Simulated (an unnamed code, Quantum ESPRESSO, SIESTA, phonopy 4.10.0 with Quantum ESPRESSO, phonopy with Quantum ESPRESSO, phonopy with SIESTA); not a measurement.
## K3TeF (Pm-3m): zone-centre modes from displaced atoms

Is this structure of K3TeF (Pm-3m) stable at the zone centre?

Program: Quantum ESPRESSO 7.5. Level of theory: DFT PBE, scalar-relativistic, plane waves, SSSP efficiency pseudopotentials (first level). Results are calculated unless marked as measured.

The structure was built from a prototype and need not be the compound's stable phase.

### 1. The structure

Symmetry: Pm-3m, No. 221, cubic system. The conventional cell has a = 6.821 Å, b = 6.821 Å, c = 6.821 Å, α = 90.00°, β = 90.00°, γ = 90.00°. Nearest to F lie 12 K at 4.82 Å. Nearest to Te lie 6 K at 3.41 Å. Nearest to K lie 2 Te at 3.41 Å. Farther neighbours and most contacts between anions are not listed.

### 2. A probe with smearing

A cheap run with smearing and empty bands tells whether the crystal has a gap, which sets the smearing width and the k meshes later on.

This step: DFT PBE, scalar-relativistic, plane waves, PAW; PAW set soft_1 (unnamed code).

Input file input.yaml:

```yaml
crystal:
  lattice:
    - [6.821, 0.0, 0.0]
    - [0.0, 6.821, 0.0]
    - [0.0, 0.0, 6.821]
  atoms:
    - { symbol: F, position: [0.0, 0.0, 0.0] }
    - { symbol: Te, position: [0.5, 0.5, 0.5] }
    - { symbol: K, position: [0.5, 0.5, 0.0] }
    - { symbol: K, position: [0.5, 0.0, 0.5] }
    - { symbol: K, position: [0.0, 0.5, 0.5] }
kpoints:
  mp_grid: { grid: [4, 4, 4] }
hamiltonian:
  xc: pbe
  pseudopotentials: { kind: paw, paw: { folder: soft_1 } }
scf:
  occupations: { method: gaussian, width: 0.1 }
output:
  forces: true
  stress: true
  eigenvalues: true
```

Command:

```console
$ dft run input.yaml --threads 4 --pin off --max-ram 9216MiB --backend cpu --events-out ev --progress --plain --runs-dir out
```

Numbers of over 12 decimals in the logs are rounded to 6 here.

Output:

```text
Engine: dft, aarch64-unknown-linux-gnu
Pseudopotentials: kind: paw
Pseudopotential: F, paw, valence charge 7, recommended cutoff 420 eV (normal), soft_1/F.paw
Pseudopotential: Te, paw, valence charge 16, recommended cutoff 420 eV (normal), soft_1/Te.paw
Pseudopotential: K, paw, valence charge 9, recommended cutoff 420 eV (normal), soft_1/K.paw
Functional definition: PBE
  parameter kappa = 0.804
  parameter beta = 0.066725
  exchange = pbe_x(kappa = kappa, mu = beta*pi^2/3)
  correlation = pbe_c(beta = beta)
Crystal: 5 atoms, lattice volume = 317.354 Å³
Basis set: ecut = 420 eV, 6187 PW (Γ), exchange–correlation on 96×96×96 points (8 copies of the dense FFT grid, shifted against one another)
Bands: 30, of which v1, the nominal top of the filled ones, is band 25 counted from 1 (24 counted from 0)
Symmetry: 48 space group operations
Space group: Pm-3m (ITA 221), of the structure as read, at distance tolerance 6.8e-5 Å
[...]
Σ components = -12404.797337   (vs F -12404.797337, Δ=0.00e0)
--- Forces (eV/Å), atoms counted from 1 ---
  atom   1  F     -0.00000000    -0.00000000     0.00000000
  atom   2  Te     0.00000000    -0.00000000    -0.00000000
  atom   3  K      0.00000000    -0.00000000     0.00000000
  atom   4  K      0.00000000    -0.00000000    -0.00000000
  atom   5  K      0.00000000    -0.00000000     0.00000000
  max |Σ_I F_I| component: 1.45e-28 eV/Å
--- Stress (GPa, compression-positive) ---
       -0.729803       0.000000       0.000000
       -0.000000      -0.729803       0.000000
        0.000000       0.000000      -0.729803
  P = ⅓ Tr σ = -0.7298 GPa (-7.298 kbar)
--- Band table (eV; the first three rows and the last of 10) ---
  k-point 0: bands = [... 21 lower, -0.4803, -0.0833, -0.0833, -0.0833, 1.6045, 3.7185, 3.7185, 4.2719]
  k-point 1: bands = [... 21 lower, -0.4868, -0.1150, -0.0912, -0.0912, 1.9378, 3.5685, 3.9584, 4.2482]
  k-point 2: bands = [... 21 lower, -0.4935, -0.1369, -0.0988, -0.0988, 2.4716, 3.0010, 4.2285, 4.2285]
  k-point 9: bands = [... 21 lower, -0.9953, -0.1168, -0.1168, -0.1168, 3.7185, 3.7185, 3.7185, 4.2750]
[key lines of the parts left out:]
SCF converged after 10 iterations
Free energy (F): -12404.797337 eV
Fermi energy:    0.768415 eV
```

Run time: 1.9 s. Hardware: 4 threads of Arm Neoverse V1, shared host; peak memory 0.6 GiB; 7 s of CPU time.

Numbers from this step:

```yaml
pressure: -0.7298 GPa
gap_on_the_k_mesh: 1.688 eV
volume_per_atom: 63.47 Å³
```

A gap of 1.7 eV opens on this mesh, so the crystal is taken as an insulator; the start stands at -0.73 GPa.

### 3. The level's own cell, Quantum ESPRESSO PBE

A level has its own equilibrium cell, which is sought here. Plane waves with SSSP efficiency potentials: the basis doesn't move with the atoms and converges with the cutoff.

This step: DFT PBE, scalar-relativistic, plane waves, SSSP efficiency pseudopotentials (Quantum ESPRESSO 7.5).

Input file relax.py:

```python
import os
import numpy as np
from ase.io import read, write
from ase.calculators.espresso import Espresso, EspressoProfile
from ase.constraints import FixSymmetry
from ase.optimize import BFGS
from ase.filters import FrechetCellFilter

def calculator(label):
    return Espresso(profile=EspressoProfile(command='mpirun -n 4 pw.x -nk 4', pseudo_dir=os.path.abspath('pseudo')), directory=label,
                    pseudopotentials={'F': 'F.upf', 'Te': 'Te.upf', 'K': 'K.upf'}, kpts=(4, 4, 4),
                    input_data=dict(ecutwfc=81.0, ecutrho=648.0, occupations='smearing', smearing='gaussian', degauss=0.002, conv_thr=1e-10,
                                    mixing_beta=0.7, electron_maxstep=200, tprnfor=True, tstress=True, disk_io='none'))

atoms = read('POSCAR')
atoms.set_constraint(FixSymmetry(atoms, symprec=1e-3))
atoms.calc = calculator('relax')
opt = BFGS(FrechetCellFilter(atoms), trajectory='relax.traj')
if not opt.run(fmax=0.002, steps=80):
    raise RuntimeError('relaxation not converged')
print('cell', atoms.cell.cellpar().round(4), 'volume per atom', round(atoms.get_volume() / len(atoms), 4))
```

Input file POSCAR:

```
F  Te K 
 1.0000000000000000
     6.8209999999999997    0.0000000000000000    0.0000000000000000
     0.0000000000000000    6.8209999999999997    0.0000000000000000
     0.0000000000000000    0.0000000000000000    6.8209999999999997
 F   Te  K  
   1   1   3
Direct
  0.0000000000000000  0.0000000000000000  0.0000000000000000
  0.5000000000000000  0.5000000000000000  0.5000000000000000
  0.5000000000000000  0.5000000000000000  0.0000000000000000
  0.5000000000000000  0.0000000000000000  0.5000000000000000
  0.0000000000000000  0.5000000000000000  0.5000000000000000
```

Command:

```console
$ python relax.py
```

Output:

```text
[clock times left out]
Step          Energy          fmax
BFGS:    0    -5638.439848        0.294237
BFGS:    1    -5638.443462        0.288438
BFGS:    2    -5638.521554        0.033357
BFGS:    3    -5638.522767        0.004333
BFGS:    4    -5638.522736        0.000000
cell [ 6.5721  6.5721  6.5721 90.     90.     90.    ] volume per atom 56.7734
```

Step by step:

| step | energy less that of the first step (eV) | volume (Å³) |
| --- | --- | --- |
| 1 | 0.0000 | 317.35 |
| 2 | -0.0036 | 316.55 |
| 3 | -0.0817 | 280.76 |
| 4 | -0.0829 | 284.27 |
| 5 | -0.0829 | 283.87 |

| conventional cell, symmetrised | before | after | change |
| --- | --- | --- | --- |
| a (Å) | 6.821 | 6.572 | -3.6 % |
| b (Å) | 6.821 | 6.572 | -3.6 % |
| c (Å) | 6.821 | 6.572 | -3.6 % |
| volume (Å³/atom) | 63.47 | 56.77 | -10.6 % |

Final coordinates:

```xyz
5
Lattice="6.5721 0.0000 0.0000 0.0000 6.5721 0.0000 0.0000 0.0000 6.5721" Properties=species:S:1:pos:R:3 pbc="T T T"
F     0.0000    0.0000    0.0000
Te    3.2861    3.2861    3.2861
K     3.2861    3.2861    0.0000
K     3.2861    0.0000    3.2861
K     0.0000    3.2861    3.2861
```

Worked out from the results:

* volume per atom: 56.77 Å³

The cutoff is raised for this step, since the stress converges more slowly than the forces and a low one would shrink the cell.

### 4. Forces on displaced atoms, Quantum ESPRESSO PBE (own cell)

At the zone centre all cells move alike, so single atoms of the unit cell are moved, by 0.03 Å along the few directions that symmetry leaves unlike.

Input file forces.py:

```python
import os
import numpy as np
from ase.io import read, write
from ase.calculators.espresso import Espresso, EspressoProfile
from glob import glob

def calculator(label):
    return Espresso(profile=EspressoProfile(command='mpirun -n 4 pw.x -nk 4', pseudo_dir=os.path.abspath('pseudo')), directory=label,
                    pseudopotentials={'F': 'F.upf', 'Te': 'Te.upf', 'K': 'K.upf'}, kpts=(4, 4, 4),
                    input_data=dict(ecutwfc=60.0, ecutrho=480.0, occupations='smearing', smearing='gaussian', degauss=0.002, conv_thr=1e-10,
                                    mixing_beta=0.7, electron_maxstep=200, tprnfor=True, tstress=False, disk_io='none'))

forces = []
for name in sorted(glob('POSCAR-*')):
    atoms = read(name, format='vasp')
    atoms.calc = calculator(name.replace('POSCAR', 'disp'))
    forces.append(atoms.get_forces())
    print(name, 'energy', round(atoms.get_potential_energy(), 6), 'eV  largest force', round(float(abs(forces[-1]).max()), 5), 'eV/A', flush=True)
np.save('forces.npy', np.array(forces))
```

Input file POSCAR:

```
F  Te K 
 1.0000000000000000
     6.5721110999999981    0.0000000000000000    0.0000000000000000
     0.0000000000000000    6.5721110999999981    0.0000000000000000
     0.0000000000000000    0.0000000000000000    6.5721110999999981
 F   Te  K  
   1   1   3
Direct
  0.0000000000000000  0.0000000000000000  0.0000000000000000
  0.5000000000000000  0.5000000000000000  0.5000000000000000
  0.5000000000000000  0.5000000000000000  0.0000000000000000
  0.5000000000000000  0.0000000000000000  0.5000000000000000
  0.0000000000000000  0.5000000000000000  0.5000000000000000
```

Input file displace.py:

```python
import phonopy
from phonopy.interface.calculator import read_crystal_structure, write_supercells_with_displacements

cell, info = read_crystal_structure('POSCAR', interface_mode='vasp')
ph = phonopy.Phonopy(cell, supercell_matrix=[1, 1, 1], primitive_matrix='P')
ph.generate_displacements(distance=0.03)
write_supercells_with_displacements('vasp', ph.supercell, ph.supercells_with_displacements)
ph.save('phonopy_disp.yaml')
print(len(ph.supercells_with_displacements), 'displaced supercells of', len(ph.supercell), 'atoms')
```

Command:

```console
$ python displace.py
$ python forces.py
```

Output:

```text
POSCAR-001 energy -5638.515242 eV  largest force 0.01019 eV/A
POSCAR-002 energy -5638.513607 eV  largest force 0.10049 eV/A
POSCAR-003 energy -5638.514312 eV  largest force 0.07861 eV/A
```

The largest force components lie between 0.010 and 0.10 eV/Å. The forces are taken at 60 Ry, well under the cutoff of the relaxation, so they carry a larger basis error.

### 5. From forces to phonons, Quantum ESPRESSO PBE (own cell)

Forces over shifts give the constants, symmetry fills in the rest, and the drift of the forces is removed so that the acoustic modes vanish at Γ.

Input file phonons.py:

```python
import numpy as np
import phonopy

ph = phonopy.load('phonopy_disp.yaml', produce_fc=False, is_nac=False)
f = np.load('forces.npy')
ph.forces = f - f.mean(axis=1, keepdims=True)
ph.produce_force_constants()
ph.symmetrize_force_constants()
ph.run_qpoints([[0, 0, 0]])
print('THz', np.round(ph.qpoints.frequencies[0], 3))
ph.set_irreps([0, 0, 0], degeneracy_tolerance=0.05)
ph.show_irreps()
```

Command:

```console
$ python phonons.py
```

Output:

```text
THz [-2.594 -2.594 -2.594 -1.203 -1.203 -1.203 -0.    -0.    -0.     1.949
  1.949  1.949  5.334  5.334  5.334]

-------------------------------
  Irreducible representations
-------------------------------
q-point: [0. 0. 0.]
Point group: m-3m
Point group at q-point: m-3m

Original rotation matrices:

     1         2         3         4         5         6
 --------  --------  --------  --------  --------  --------
  1  0  0  -1  0  0   0 -1  0   0  1  0  -1  0  0   1  0  0
  0  1  0   0 -1  0   1  0  0  -1  0  0   0 -1  0   0  1  0
  0  0  1   0  0 -1   0  0  1   0  0 -1   0  0  1   0  0 -1

     7         8         9        10        11        12
 --------  --------  --------  --------  --------  --------
  0  1  0   0 -1  0   1  0  0  -1  0  0   0 -1  0   0  1  0
 -1  0  0   1  0  0   0 -1  0   0  1  0  -1  0  0   1  0  0
  0  0  1   0  0 -1   0  0 -1   0  0  1   0  0 -1   0  0  1

    13        14        15        16        17        18
 --------  --------  --------  --------  --------  --------
 -1  0  0   1  0  0   0  1  0   0 -1  0   0  0  1   0  0 -1
  0  1  0   0 -1  0   1  0  0  -1  0  0   1  0  0  -1  0  0
  0  0 -1   0  0  1   0  0 -1   0  0  1   0  1  0   0 -1  0

    19        20        21        22        23        24
 --------  --------  --------  --------  --------  --------
  0  0  1   0  0 -1   0  0  1   0  0 -1   0  0  1   0  0 -1
  0 -1  0   0  1  0  -1  0  0   1  0  0   0  1  0   0 -1  0
  1  0  0  -1  0  0   0 -1  0   0  1  0  -1  0  0   1  0  0

    25        26        27        28        29        30
 --------  --------  --------  --------  --------  --------
  0  0 -1   0  0  1   0  0 -1   0  0  1   0  0 -1   0  0  1
  1  0  0  -1  0  0   0 -1  0   0  1  0  -1  0  0   1  0  0
  0 -1  0   0  1  0  -1  0  0   1  0  0   0  1  0   0 -1  0

    31        32        33        34        35        36
 --------  --------  --------  --------  --------  --------
  0  0 -1   0  0  1   0  1  0   0 -1  0   1  0  0  -1  0  0
[...]
37        38        39        40        41        42
 --------  --------  --------  --------  --------  --------
[...]
43        44        45        46        47        48
 --------  --------  --------  --------  --------  --------
[...]
Transformation matrix:

 1.000  0.000  0.000
 0.000  1.000  0.000
 0.000  0.000  1.000

Rotation matrices after transformation matrix:

     E         i        C4        S4       C4^2       sgh
 --------  --------  --------  --------  --------  --------
[...]
C4        S4       C4^2       sgh       C2        sgd
 --------  --------  --------  --------  --------  --------
[...]
C4^2       sgh       C2        sgd       C3        S6
 --------  --------  --------  --------  --------  --------
[...]
C2        sgd       C3        S6        C4        S4
 --------  --------  --------  --------  --------  --------
[...]
C3        S6        C2        sgd       C3        S6
 --------  --------  --------  --------  --------  --------
[...]
C4        S4        C3        S6        C4        S4
 --------  --------  --------  --------  --------  --------
[...]
0  1  0   0 -1  0   0  0  1   0  0 -1   0  0  1   0  0 -1
  1  0  0  -1  0  0   1  0  0  -1  0  0   0 -1  0   0  1  0

    C3        S6        C2        sgd       C3        S6
 --------  --------  --------  --------  --------  --------
  0 -1  0   0  1  0  -1  0  0   1  0  0   0 -1  0   0  1  0
  0  0  1   0  0 -1   0  0  1   0  0 -1   0  0 -1   0  0  1
 -1  0  0   1  0  0   0  1  0   0 -1  0   1  0  0  -1  0  0

    C2        sgd       C3        S6        C4        S4
 --------  --------  --------  --------  --------  --------
 -1  0  0   1  0  0   0  1  0   0 -1  0   1  0  0  -1  0  0
  0  0 -1   0  0  1   0  0 -1   0  0  1   0  0 -1   0  0  1
  0 -1  0   0  1  0  -1  0  0   1  0  0   0  1  0   0 -1  0

Character table:

  1 (  -2.594): T1u
    ( 3,   0.0) ( 3, 180.0) ( 1,   0.0) ( 1, 180.0) ( 1, 180.0) ( 1,   0.0)
    ( 1,   0.0) ( 1, 180.0) ( 1, 180.0) ( 1,   0.0) ( 1, 180.0) ( 1,   0.0)
    ( 1, 180.0) ( 1,   0.0) ( 1, 180.0) ( 1,   0.0) ( 0,   0.0) ( 0,   0.0)
    ( 1, 180.0) ( 1,   0.0) ( 0,   0.0) ( 0,   0.0) ( 1,   0.0) ( 1, 180.0)
    ( 0,   0.0) ( 0,   0.0) ( 1, 180.0) ( 1,   0.0) ( 0,   0.0) ( 0,   0.0)
    ( 1,   0.0) ( 1, 180.0) ( 0,   0.0) ( 0,   0.0) ( 1,   0.0) ( 1, 180.0)
    ( 0,   0.0) ( 0,   0.0) ( 1, 180.0) ( 1,   0.0) ( 0,   0.0) ( 0,   0.0)
    ( 1, 180.0) ( 1,   0.0) ( 0,   0.0) ( 0,   0.0) ( 1,   0.0) ( 1, 180.0)

  4 (  -1.203): T2u
    ( 3,   0.0) ( 3, 180.0) ( 1, 180.0) ( 1,   0.0) ( 1, 180.0) ( 1,   0.0)
    ( 1, 180.0) ( 1,   0.0) ( 1, 180.0) ( 1,   0.0) ( 1,   0.0) ( 1, 180.0)
    ( 1, 180.0) ( 1,   0.0) ( 1,   0.0) ( 1, 180.0) ( 0,   0.0) ( 0,   0.0)
    ( 1,   0.0) ( 1, 180.0) ( 0,   0.0) ( 0,   0.0) ( 1, 180.0) ( 1,   0.0)
    ( 0,   0.0) ( 0,   0.0) ( 1,   0.0) ( 1, 180.0) ( 0,   0.0) ( 0,   0.0)
    ( 1, 180.0) ( 1,   0.0) ( 0,   0.0) ( 0,   0.0) ( 1, 180.0) ( 1,   0.0)
    ( 0,   0.0) ( 0,   0.0) ( 1,   0.0) ( 1, 180.0) ( 0,   0.0) ( 0,   0.0)
    ( 1,   0.0) ( 1, 180.0) ( 0,   0.0) ( 0,   0.0) ( 1, 180.0) ( 1,   0.0)

  7 (  -0.000): T1u
[...]
10 (   1.949): T1u
[...]
13 (   5.334): T1u
    ( 3,   0.0) ( 3, 180.0) ( 1,   0.0) ( 1, 180.0) ( 1, 180.0) ( 1,   0.0)
    ( 1,   0.0) ( 1, 180.0) ( 1, 180.0) ( 1,   0.0) ( 1, 180.0) ( 1,   0.0)
    ( 1, 180.0) ( 1,   0.0) ( 1, 180.0) ( 1,   0.0) ( 0,   0.0) ( 0,   0.0)
    ( 1, 180.0) ( 1,   0.0) ( 0,   0.0) ( 0,   0.0) ( 1,   0.0) ( 1, 180.0)
    ( 0,   0.0) ( 0,   0.0) ( 1, 180.0) ( 1,   0.0) ( 0,   0.0) ( 0,   0.0)
    ( 1,   0.0) ( 1, 180.0) ( 0,   0.0) ( 0,   0.0) ( 1,   0.0) ( 1, 180.0)
    ( 0,   0.0) ( 0,   0.0) ( 1, 180.0) ( 1,   0.0) ( 0,   0.0) ( 0,   0.0)
    ( 1, 180.0) ( 1,   0.0) ( 0,   0.0) ( 0,   0.0) ( 1,   0.0) ( 1, 180.0)
```

Worked out from the results:

```yaml
highest_optical_zone_centre_mode_no_lo_to_term: 177.9 cm⁻¹
lowest_optical_zone_centre_mode: -86.54 cm⁻¹
```

No LO-TO term; unit eigenvectors of the mass-weighted matrix. The modes at Γ (shares of kinetic energy by element, %) (negative means imaginary):

| mode | frequency (cm⁻¹) | symmetry | F % | Te % | K % |
| --- | --- | --- | --- | --- | --- |
| 1 | -86.5 | T1u | 69 | 1 | 30 |
| 2 | -86.5 | T1u | 69 | 1 | 30 |
| 3 | -86.5 | T1u | 69 | 1 | 30 |
| 4 | -40.1 | T2u | 0 | 0 | 100 |
| 5 | -40.1 | T2u | 0 | 0 | 100 |
| 6 | -40.1 | T2u | 0 | 0 | 100 |
| 7 | 0.0 | T1u | 7 | 48 | 44 |
| 8 | 0.0 | T1u | 7 | 48 | 44 |
| 9 | 0.0 | T1u | 7 | 48 | 44 |
| 10 | 65.0 | T1u | 24 | 32 | 44 |
| 11 | 65.0 | T1u | 24 | 32 | 44 |
| 12 | 65.0 | T1u | 24 | 32 | 44 |
| 13 | 177.9 | T1u | 0 | 18 | 81 |
| 14 | 177.9 | T1u | 0 | 18 | 81 |
| 15 | 177.9 | T1u | 0 | 18 | 81 |

Displacements in mode 3 (-86.5 cm⁻¹), the largest set to 1:
```
F1  -0.17  0.43  1.00
Te2 -0.01  0.02  0.05
K3   0.06 -0.14  0.02
K4   0.06  0.01 -0.33
K5   0.00 -0.14 -0.33
```

Displacements in mode 6 (-40.1 cm⁻¹), the largest set to 1:
```
F1   0.00  0.00  0.00
Te2  0.00  0.00  0.00
K3  -0.19 -0.51  0.00
K4   0.19  0.00 -1.00
K5   0.00  0.51  1.00
```

The lowest optical mode at Γ is imaginary, 87i cm⁻¹.

### 6. Summary of results

```json
{
 "space group after relaxation": "Pm-3m",
 "highest optical zone-centre mode (no LO-TO term) (first level)": "177.9 cm⁻¹"
}
```

With Quantum ESPRESSO PBE the optical modes of K3TeF at the zone centre run from 87i to 178 cm⁻¹, so the structure is a saddle point at this level. Without the LO-TO term the highest polar mode is the transverse one. Run on this crystal but set aside and not shown: SIESTA PBE DZP (a faulty published potential; it missed the first level by 26 % in the root mean square). No LO-TO term was added to the displaced-cell results, so polar modes near Γ lack their splitting. Left out of this account: PBE with numerical atomic orbitals (DZP), PseudoDojo NC converted to PSML, since a potential file or the pair correction is known to be faulty here. What is said of the levels holds for those shown. These are harmonic frequencies at zero temperature: anharmonic shifts and linewidths and thermal expansion are left out. Spin-orbit coupling is left out, which can matter for the heavy elements here. The structure is a hypothetical one, built on a prototype.

[Host names and launcher messages were left out of these logs when they were recorded.]

[Logs are printed without paths, hosts, clocks, repeated set-up lines and the standing remarks that a program may print on its own settings, such as how far it seeks lower states.]

[Hosts, paths, dates, database ids (printed as entryN), source tags and the programs' standing remarks are cut or masked in the printed files.]
